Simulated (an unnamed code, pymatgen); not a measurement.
# What cell gives these lines?

The list is the powder pattern of one crystalline phase, taken with neutrons of λ = 1.225 Å. Its formula is RbSnBi. Its calculated density is 6.54 g/cm³.

Calculated pattern (pymatgen): kinematic powder neutron diffraction, constant wavelength, bound coherent scattering lengths of natural elements, Lorentz factor 1/(sin² θ cos θ), nuclear scattering alone, no thermal factor. Listed are lines of intensity 1 or more between 0° and 60°.

2θ in degrees (relative intensity): 14.094 (2.2), 19.361 (2.5), 24.028 (100), 24.536 (99), 31.445 (6.0), 34.609 (50), 39.305 (14), 42.883 (68), 43.190 (35), 46.884 (60), 47.737 (2.8), 50.298 (27), 54.392 (2.3), 56.486 (43), 59.809 (41)

**Task.** Index the lines, give the cell and say what the absences tell of the space group.

A cell with hexagonal axes accounts for every line: 1/d² = 4(h² + hk + k²)/(3a²) + l²/c². Least squares over the listed lines gives 4/(3a²) = 0.040118 and 1/c² = 0.018843 Å⁻².

```
2θ (°)  1/d² obs  hkl  1/d² calc
14.094   0.04012  100    0.04012
19.361   0.07537  002    0.07537
24.028   0.11549  102    0.11549
24.536   0.12035  110    0.12035
31.445   0.19573  112    0.19573
34.609   0.23584  202    0.23584
39.305   0.30149  004    0.30149
42.883   0.35619  212    0.35620
43.190   0.36107  300    0.36106
46.884   0.42185  114    0.42185
47.737   0.43644  302    0.43643
50.298   0.48141  220    0.48141
54.392   0.55679  222    0.55678
56.486   0.59690  312    0.59690
59.809   0.66255  304    0.66255
```

Cell: a = 5.7650 Å, c = 7.2849 Å; volume 209.7 Å³.

A caution: the listed lines alone also index on a primitive cell 2 times smaller. The lines that need the cell above are too weak to be listed or lie outside the range, so it follows only from the chemistry or from better data.

In the true cell: In the true structure no condition holds for general hkl: the lattice is primitive. Further conditions: hhl: l=2n (conditions on zones mark glide planes, those on rows screw axes). Absences alone leave P31c, P-31c, P6_3mc, P-62c and P6_3/mmc; intensities must choose among them. The listed lines don't settle it: they also obey conditions that the true group lacks (for one, 0kl: l=2n), since the lines that break them are weak, overlapped or out of range. Groups such as P6cc, P6/mcc, P3c1, P-3c1, P6_3cm, P-6c2 and P6_3/mcm, each with conditions of its own, can't be excluded from this list.

Z = ρV/(1.6605 M) = 6.54 × 209.7/(1.6605 × 413.16) = 2.00, so Z = 2.

The structure behind the pattern is RbSnBi in P6_3/mmc (no. 194):

| site | atom | x | y | z |
| --- | --- | --- | --- | --- |
| 2a | Bi | 0 | 0 | 0 |
| 2c | Sn | 1/3 | 2/3 | 1/4 |
| 2d | Rb | 1/3 | 2/3 | 3/4 |

The structure is made up (other elements in a known structure type) and was relaxed with DFT (r2SCAN) in that symmetry; it need not be stable.

Wall times of the underlying runs (RbSnBi), all on 4 threads of Arm Neoverse V1, shared host:

| program | run | level | atoms | k-mesh | cutoff | wall time |
| --- | --- | --- | --- | --- | --- | --- |
| pymatgen | neutron powder pattern | – | – | – | – | 1.4 s |
| unnamed code | cell relaxation | r2SCAN | 6 | 6×6×3 | 500 eV | 33 s |

[Logs are printed without paths, hosts, clocks, repeated set-up lines and the standing remarks that a program may print on its own settings, such as how far it seeks lower states.]

[A formula made up here can match a known compound.]
